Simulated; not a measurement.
**Structural relaxation of random wurtzite alloy of AlN and GaN (72 atoms)**

Wanted: the relaxed structure of random wurtzite alloy of AlN and GaN (72 atoms) and its electronic structure.

Calculated with an electronic-structure code; Kohn-Sham DFT, PBE, PAW (set soft_1), plane waves.

Most raw output is cut from this account.

## (1) The starting structure

The cell holds 72 atoms: 32 Ga, 36 N and 4 Al. Cell: a = 9.541 Å, b = 9.541 Å, c = 10.325 Å, α = 90.0°, β = 90.0°, γ = 120.0°. It derives from AlN (wurtzite) and GaN, repeated 3×3×2. Wurtzite AlN, 3 x 3 x 2 conventional cells, 32 of 36 Al sites given to Ga at random (x = 0.889), lattice by Vegard's rule (a = 3.18 Å, c = 5.162 Å); not relaxed, displaced by a Gaussian of 0.02 Å.

Limits known from the start: The host structure and its lattice constant were typed by rule, without a check against the phase diagram. The Brillouin zone is sampled at Γ only, in a cell whose shortest periodic width is 8 Å.

## (2) Single point at the start

The forces at the start show how far the geometry lies from a minimum of this functional.

input.yaml

```yaml
crystal:
  lattice:
    - [9.5412, 0.0, 0.0]
    - [-4.7706, 8.26292, 0.0]
    - [0.0, 0.0, 10.3248]
  atoms:
    - { symbol: Ga, position: [0.00174, 0.00209, 0.00104] }
    - { symbol: "N", position: [0.11097, 0.22507, 0.06157] }
    - { symbol: Ga, position: [0.11106, 0.22216, 0.24815] }
    - { symbol: "N", position: [0.99679, 0.00156, 0.31006] }
    [... 62 atom lines left out ...]
    - { symbol: Ga, position: [0.77634, 0.88648, 0.24943] }
    - { symbol: "N", position: [0.66813, 0.66565, 0.31098] }
    - { symbol: Ga, position: [0.66676, 0.66096, 0.50282] }
    - { symbol: "N", position: [0.78005, 0.88809, 0.5575] }
    - { symbol: Ga, position: [0.77719, 0.88965, 0.74876] }
    - { symbol: "N", position: [0.66423, 0.6657, 0.81124] }
kpoints:
  mp_grid: { grid: [1, 1, 1] }
hamiltonian:
  xc: pbe
  pseudopotentials: { kind: paw, paw: { folder: soft_1 } }
scf:
  occupations: { method: fixed }
output:
  forces: true
```

On the command line:

```console
> dft run input.yaml --threads 4 --pin off --max-ram 8192MiB --backend cpu --events-out ev --progress --plain --runs-dir out
```

Wall time 11 s (4 threads of Arm Neoverse V2, shared host); peak memory 1.2 GiB.

Read from the output:

| Item | Value |
| --- | --- |
| free energy | -137063.8159 eV |
| free energy per atom | -1903.6641 eV/atom |
| SCF cycles | 11 |
| r.m.s. force component | 0.4692 eV/Å |
| longest force | 1.533 eV/Å |
| Fermi energy | 9.543 eV |

The r.m.s. force component of 0.47 eV/Å sets the starting point.

Length of the force by element:

```csv
element,coordination,atoms,mean length of the force (eV/Å),spread,least,most
Al,all,4,0.567,0.203,0.267,0.805
Ga,all,32,0.641,0.338,0.0747,1.53
N,all,36,0.844,0.318,0.171,1.49
```

## (3) Relaxation

With the cell held, the atoms are moved downhill towards a nearby minimum.

input.yaml, as its differences from that of step 2:

```diff
@@ -16 +16,4 @@
   forces: true
+relax:
+  f_tol: 0.05
+  max_steps: 120
```

Elapsed: 22 s, on 4 threads; peak memory 1.2 GiB.

Relaxation path:

```csv
step,energy less that of the first step (eV),largest force component (eV/Å)
1,0.0000,1.2959
2,-0.8426,0.7319
3,-1.1117,0.0383
4,-1.1117,0.0383
```

The atoms that moved most (Å):

```csv
atom,dx,dy,dz,length
N42,-0.041,0.021,-0.063,0.078
N44,0.009,0.008,0.077,0.078
N48,-0.062,-0.043,-0.010,0.076
Ga39,-0.055,-0.033,-0.033,0.072
Ga69,-0.038,0.051,-0.033,0.071
N38,-0.061,-0.027,-0.018,0.069
N6,0.026,-0.013,0.060,0.067
N16,0.051,0.019,-0.038,0.067
```

The relaxation changed the energy by -15.4 meV/atom, and atoms moved by 0.043 Å r.m.s., 0.078 Å at most.

## (4) Distances and neighbours after relaxation

Bonds before and after, by the cutoffs listed below:

```csv
pair,bonds before,bonds after,mean before (Å),mean after (Å),spread before (Å),spread after (Å)
N-Ga,128,128,1.944,1.950,0.026,0.005
N-Al,16,16,1.943,1.895,0.022,0.004
```

Density 5.80 g/cm³, 11.31 Å³ an atom.

Pair distribution functions g(r), in bins of 0.2 Å:

```csv
r (Å),total,N-N,N-Ga,N-Al,Ga-Ga,Ga-Al,Al-Al
1.80,0.50,0.00,0.00,8.95,0.00,0.00,0.00
2.00,4.29,0.00,9.50,1.22,0.00,0.00,0.00
2.20,0.00,0.00,0.00,0.00,0.00,0.00,0.00
2.40,0.00,0.00,0.00,0.00,0.00,0.00,0.00
2.60,0.00,0.00,0.00,0.00,0.00,0.00,0.00
2.80,0.00,0.00,0.00,0.00,0.00,0.00,0.00
3.00,0.17,0.69,0.00,0.00,0.00,0.00,0.00
3.20,5.62,10.03,0.87,0.87,10.69,11.10,8.15
3.40,0.00,0.00,0.00,0.00,0.00,0.00,0.00
3.60,0.43,0.00,0.90,0.50,0.00,0.00,0.00
3.80,2.50,0.00,4.95,5.35,0.00,0.00,0.00
4.00,0.00,0.00,0.00,0.00,0.00,0.00,0.00
4.20,0.00,0.00,0.00,0.00,0.00,0.00,0.00
4.40,1.16,1.90,0.29,0.45,2.21,1.51,6.05
4.60,1.50,0.78,2.34,2.19,0.53,0.74,0.00
4.80,0.95,0.00,1.84,2.37,0.00,0.00,0.00
5.00,0.76,0.08,1.54,1.02,0.00,0.00,0.00
5.20,0.32,0.60,0.00,0.00,0.66,0.76,0.00
5.40,0.98,2.07,0.00,0.00,1.83,2.11,0.00
5.60,1.69,3.27,0.00,0.00,3.42,3.90,0.00
5.80,1.18,0.00,2.36,2.31,0.00,0.00,0.00
6.00,1.69,2.51,0.64,0.73,2.92,3.02,2.21
6.20,0.16,0.44,0.10,0.06,0.00,0.00,0.00
6.40,1.32,1.32,1.33,1.33,1.33,1.37,0.99
6.60,1.79,0.00,3.59,3.56,0.00,0.00,0.00
6.80,0.30,0.00,0.61,0.58,0.00,0.00,0.00
7.00,0.48,0.92,0.23,0.14,0.53,0.60,0.81
7.20,1.24,1.22,1.06,1.20,1.65,1.20,3.98
```

Bonds by pair of elements; cutoffs follow the first minimum of g(r), held within bounds set by covalent radii, and pairs that aren't listed don't count as bonded:

```csv
pair A-B,cutoff (Å),bonds,mean length (Å),spread (Å),shortest (Å),B about A,A about B
N-Ga,2.38,128,1.95,0.005,1.94,3.56,4
N-Al,2.33,16,1.90,0.004,1.89,0.444,4
```

How many atoms have how many bonded neighbours:

```csv
element,mean,4
Al,4,4
Ga,4,32
N,4,36
```

Bond angles, per cent of each kind in bins of 5°:

```csv
angle (°),N-Ga-N,Ga-N-Ga,Al-N-Ga,N-Al-N
105–110,80.2,82.4,29.5,62.5
110–115,19.8,17.6,70.5,37.5
```

Bond angles (no mean is given where the spread exceeds 20°):

```csv
angle,count,mean (°),spread (°)
N-Ga-N,192,110,0.9
Ga-N-Ga,170,109,0.8
Al-N-Ga,44,110,0.9
N-Al-N,24,110,1.1
Al-N-Al,2,112,0.8
```

Rings of the network by King's shortest-path rule, up to 12 atoms, one path for each pair of neighbours; H, halogens, alkali and alkaline-earth atoms are left out, and the last column divides by all other atoms, bonded or not:

```csv
ring size (atoms),rings,per network atom
6,141,1.96
```

Counting bonds as in the table, all Al atoms have 4, all Ga atoms have 4 and all N atoms have 4 bonded neighbours. The N-Ga-N angle averages 110° with a spread of 0.9°. All rings counted have 6 atoms.

## (5) Single point at the relaxed geometry

The electronic structure is read at the final geometry, in a run of its own.

input.yaml

```yaml
crystal:
  lattice:
    - [9.5412, 0.0, 0.0]
    - [-4.7706, 8.26292, 0.0]
    - [0.0, 0.0, 10.3248]
  atoms:
    - { symbol: Ga, position: [0.00096, 0.00089, 0.99864] }
    - { symbol: "N", position: [0.11114, 0.22317, 0.06106] }
    - { symbol: Ga, position: [0.11118, 0.22308, 0.2499] }
    - { symbol: "N", position: [0.00064, 0.00087, 0.31158] }
    [... 62 atom lines left out ...]
    - { symbol: Ga, position: [0.77821, 0.88964, 0.24982] }
    - { symbol: "N", position: [0.6667, 0.66722, 0.3108] }
    - { symbol: Ga, position: [0.66588, 0.6671, 0.49963] }
    - { symbol: "N", position: [0.77789, 0.88953, 0.56103] }
    - { symbol: Ga, position: [0.77869, 0.89019, 0.74961] }
    - { symbol: "N", position: [0.66604, 0.66689, 0.81067] }
kpoints:
  mp_grid: { grid: [1, 1, 1] }
hamiltonian:
  xc: pbe
  pseudopotentials: { kind: paw, paw: { folder: soft_1 } }
scf:
  occupations: { method: fixed }
output:
  forces: true
  stress: true
  populations: intrinsic
  dos:
    method: { smearing: { sigma: 0.08 } }
    de: 0.1
    projected: { site_lists: { Al: [Al], Ga: [Ga], "N": ["N"] } }
  eigenvalues: true
  write_density: true
  write_potential: true
  volumetric_format: npy
  elf: true
```

It took 13 s on 4 threads; peak memory 1.2 GiB.

The run gave:

```
free energy                                      : -137064.9276 eV
free energy per atom                             : -1903.6795 eV/atom
SCF cycles                                       : 11
pressure                                         : 5.447 GPa
r.m.s. force component                           : 0.0104 eV/Å
longest force                                    : 0.04445 eV/Å
Fermi energy                                     : 9.503 eV
gap (highest filled to lowest empty level) : 2.115 eV
```

Intrinsic-atomic-orbital charges by element:

```csv
element,coordination,atoms,mean charge (e),spread,least,most
Al,all,4,1.11,0.0019,1.11,1.12
Ga,all,32,0.807,0.0024,0.802,0.811
N,all,36,-0.841,0.0411,-0.948,-0.807
```

Charge against the make-up of the first shell:

```csv
Al neighbours of N,atoms,mean charge (e)
0,22,-0.81
1,12,-0.879
2,2,-0.947
```

States in the cell by windows of 1 eV, zero at the Fermi level; the larger projections on atomic orbitals stand beside the total:

```csv
from (eV),to (eV),total,N p,Ga p,Ga s,N s,Ga d
-17,-16,0.4,0.0,0.0,0.2,0.2,0.0
-16,-15,33.1,0.1,5.0,3.3,13.4,10.8
-15,-14,38.5,0.1,3.9,1.0,14.0,18.2
-14,-13,254.7,2.6,0.6,0.3,0.4,250.6
-13,-12,36.2,0.8,3.7,1.8,6.1,22.9
-12,-11,29.1,0.2,3.7,0.6,10.5,13.7
-11,-8,0.0,0.0,0.0,0.0,0.0,0.0
-8,-7,1.2,0.6,0.2,0.3,0.0,0.0
-7,-6,9.3,5.3,0.5,3.3,0.0,0.1
-6,-5,46.0,25.7,4.4,11.2,2.8,0.7
-5,-4,22.5,13.7,6.2,0.5,0.7,0.3
-4,-3,17.3,11.1,1.5,2.0,1.7,0.4
-3,-2,40.0,30.9,6.7,0.6,0.3,0.5
-2,-1,53.0,43.8,7.0,0.4,0.1,0.8
-1,0,25.4,23.1,1.5,0.0,0.0,0.5
0,1,1.2,1.1,0.0,0.0,0.0,0.0
1,2,0.2,0.0,0.0,0.1,0.1,0.0
2,3,1.8,0.0,0.0,0.8,0.9,0.0
3,4,0.0,0.0,0.0,0.0,0.0,0.0
4,5,35.0,3.9,12.7,5.9,8.8,0.0
```

The curve was stored every 0.100 eV, coarse against its broadening of 0.08 eV, so these counts are rough.

With fixed occupations the program's Fermi level is the highest filled level; weight inside the gap is the broadening of levels at its edges.

The levels nearest the highest filled one (over half full), pooled over k-points and spins:

```csv
level less the highest filled one (eV),occupation
-0.514,2
-0.499,2
-0.496,2
-0.028,2
-0.0073,2
0,2
2.11,0
4.34,0
4.40,0
4.43,0
4.86,0
4.87,0
```

Electrostatic potential energy in the ac plane at fractional y = 0.000, with atoms of Ga and N and Al within 0.2 Å of it. With pseudopotentials it is smooth inside the atoms' cores, unlike the true potential.

Ten even steps from '_' (-31 eV) to '@' (37 eV), each cell a mean:
```
@@##++++****++==++**====++****++++@@@@##==++****++++@@
++++++******++========++******++++++++==++******++++++
==++**********++==--++**********++====++**********++==
__::++********==____::++********==..__::++********==..
__..==++++++++--____..++++++++++--____..++++++++++--__
..--++++====++++--::==++++====++++::..--++++====++++::
******++====++**********++====++**********++====++****
********++++************++++++************++++++******
******************************************************
==++++********++++==++++********++++==++++********++++
##++++++****++++**##++++++****++++**##++++++****++++##
@@%%++++****++**@@@@%%++++****++**@@@@%%++++****++**@@
@@##==++****++++@@@@##==++****++++@@@@##==++****++++@@
++==++******++++++++++++******++++++++==++******++++++
==++**********++====++**********++====++**********++==
__::++********==..__::++********==..__::++********==..
__..==++++++++--____..++++++++++--____..++++++++++--__
..--++++====++++::..--++++====++++::..--++++====++++::
****++++====++**********++==++++**********++====++****
******++++++**************++++************++++++******
******************************************************
==++++********++====++++********++++==++++********++++
##++++++****++==========++****++++**##++++++****++++**
@@%%++++****====##%%++==++****++**@@@@%%++++****++**@@
```
Columns run along a (9.5 Å; values clipped at the 3rd and 97th percentile), rows up along c (10.3 Å). Atoms in or near the plane, at fractional coordinates: Ga at (0.00, 0.00), N at (0.00, 0.31), Ga at (0.00, 0.50), N at (0.00, 0.81), Al at (0.33, 0.00), N at (0.33, 0.31), Ga at (0.33, 0.50), N at (0.33, 0.82), Ga at (0.67, 0.00), N at (0.67, 0.31), Ga at (0.67, 0.50), N at (0.67, 0.81).

ELF in the ac plane at fractional y = 0.000, with atoms of Ga and N and Al within 0.2 Å of it. It is the smooth field of the valence electrons, not physical close to the nuclei.

Ten even steps from '_' (0.02) to '@' (0.87), each cell a mean:
```
____::::--==--..______..------::..______::::--::::..__
::::::..____..==####**--..____..::::::::::..____..::::
####++..__..==%%@@@@@@**::____--**##%%##++::____--**##
**%%##--..::**%%**==%%%%==..::**%%##++%%##==..::++%%##
..##%%==..::**%%++::##%%==..::**@@==..##%%==..::**%%==
##%%##--::::==%%%%%%%%**--::::==%%%%##%%##--::::==%%%%
****--::::::::==++++++--::::::::==****++--::::::::==**
........::....__......................................
____..::==--::..______..::----::________..::==--::____
....::++****==::......::++****==::......--++****==::..
__..::**####==::..__..::++##**==::..__..::**####==::..
..__::==**++--..______::==**++--..______::==**++--..__
____::::::::::..______::::::::::..______::::--::::..__
::::::..____..::::::::::..____..::::::::::..____..::::
%%##++::____--**##%%##++::____--**##%%##++::____--**##
++%%%%==..::**%%##++%%##==..::**%%##++%%##==..::**%%##
..##%%==..::**@@==..##%%==..::**%%==..##%%==..::**@@++
##%%##--::::==%%%%##%%##--::::==%%%%##%%##--::::==%%%%
**++--::::::::==****++--::::..::==****++--::::::::==**
......................................................
____..::==--::..______..--==--::________..::==--::____
....::++******--..__::++**##**==::......--++****==::..
__..::**##%%%%++____::**%%%%##==::..__..::**####==::..
..__::==##%%##--__..__++%%##**--..______::==**++--..__
```
Columns run along a (9.5 Å), rows up along c (10.3 Å). Atoms in or near the plane, at fractional coordinates: Ga at (0.00, 0.00), N at (0.00, 0.31), Ga at (0.00, 0.50), N at (0.00, 0.81), Al at (0.33, 0.00), N at (0.33, 0.31), Ga at (0.33, 0.50), N at (0.33, 0.82), Ga at (0.67, 0.00), N at (0.67, 0.31), Ga at (0.67, 0.50), N at (0.67, 0.81).

Mean intrinsic-atomic-orbital charges: Al +1.11, Ga +0.81, N -0.84 e. The charge on N changes by -0.069 e for each Al neighbour that takes the place of another kind, on average.

A closer look about Al45, one of the 4 Al atoms: 10 atoms, nearest first, numbered in the order of the input, with positions taken from that point.

```csv
atom,x,y,z,distance (Å),bonds,intrinsic-atomic-orbital charge (e)
Al45,0.00,0.00,0.00,0.00,4,1.11
N38,1.56,-0.89,0.58,1.89,4,-0.88
N46,0.00,1.79,0.60,1.89,4,-0.88
N14,-1.54,-0.89,0.65,1.90,4,-0.95
N44,0.01,0.00,-1.90,1.90,4,-0.88
Ga39,1.59,-0.92,2.54,3.13,4,0.80
Al15,-1.58,-0.92,2.55,3.14,4,1.11
Ga47,0.00,1.83,2.55,3.14,4,0.80
Ga21,-3.16,0.00,-0.01,3.16,4,0.81
Ga13,-1.57,-2.74,0.00,3.16,4,0.80
```

The column of bonds counts only the pairs N-Ga within 2.38 Å, N-Al within 2.33 Å; other neighbours, such as metal atoms beside each other in a compound, aren't counted, and periodic images can show an atom twice.

## (6) Results

* energy change in the relaxation: -15.44 meV/atom
* r.m.s. displacement: 0.0435 Å
* largest displacement: 0.0781 Å
* free energy per atom: -1903.6795 eV/atom
* density: 5.8 g/cm³
* pressure: 5.447 GPa
* r.m.s. force component: 0.0104 eV/Å
* gap (highest filled to lowest empty level): 2.115 eV
* wall time of the 3 DFT runs: 46 s

Relaxation lowers the energy by 15.4 meV/atom and moves atoms by 0.043 Å r.m.s.; the r.m.s. force component goes from 0.47 to 0.010 eV/Å. By the final cutoffs no bond was broken or made. First to last step the energy falls by 1.112 eV; the largest move, 0.08 Å, is that of N42, with 1 other atom within 2 % of it. The N-Al bonds change most in mean length: from 1.943 Å (spread 0.022) to 1.895 Å (spread 0.004). Counting bonds as in the table, all Al atoms have 4, all Ga atoms have 4 and all N atoms have 4 bonded neighbours. The highest filled and lowest empty levels differ by 2.11 eV at Γ alone; the mesh holds the band edges only if they fold onto it, so the gap at this level can be narrower or closed, while semilocal functionals tend to narrow gaps against experiment.

What to keep in mind: The pressure of 5.4 GPa says that the cell would expand at this level of theory.

[Logs are printed without paths, hosts, clocks, repeated set-up lines and the standing remarks that a program may print on its own settings, such as how far it seeks lower states.]

[Hosts, paths, dates, database ids (printed as entryN), source tags and the programs' standing remarks are cut or masked in the printed files.]
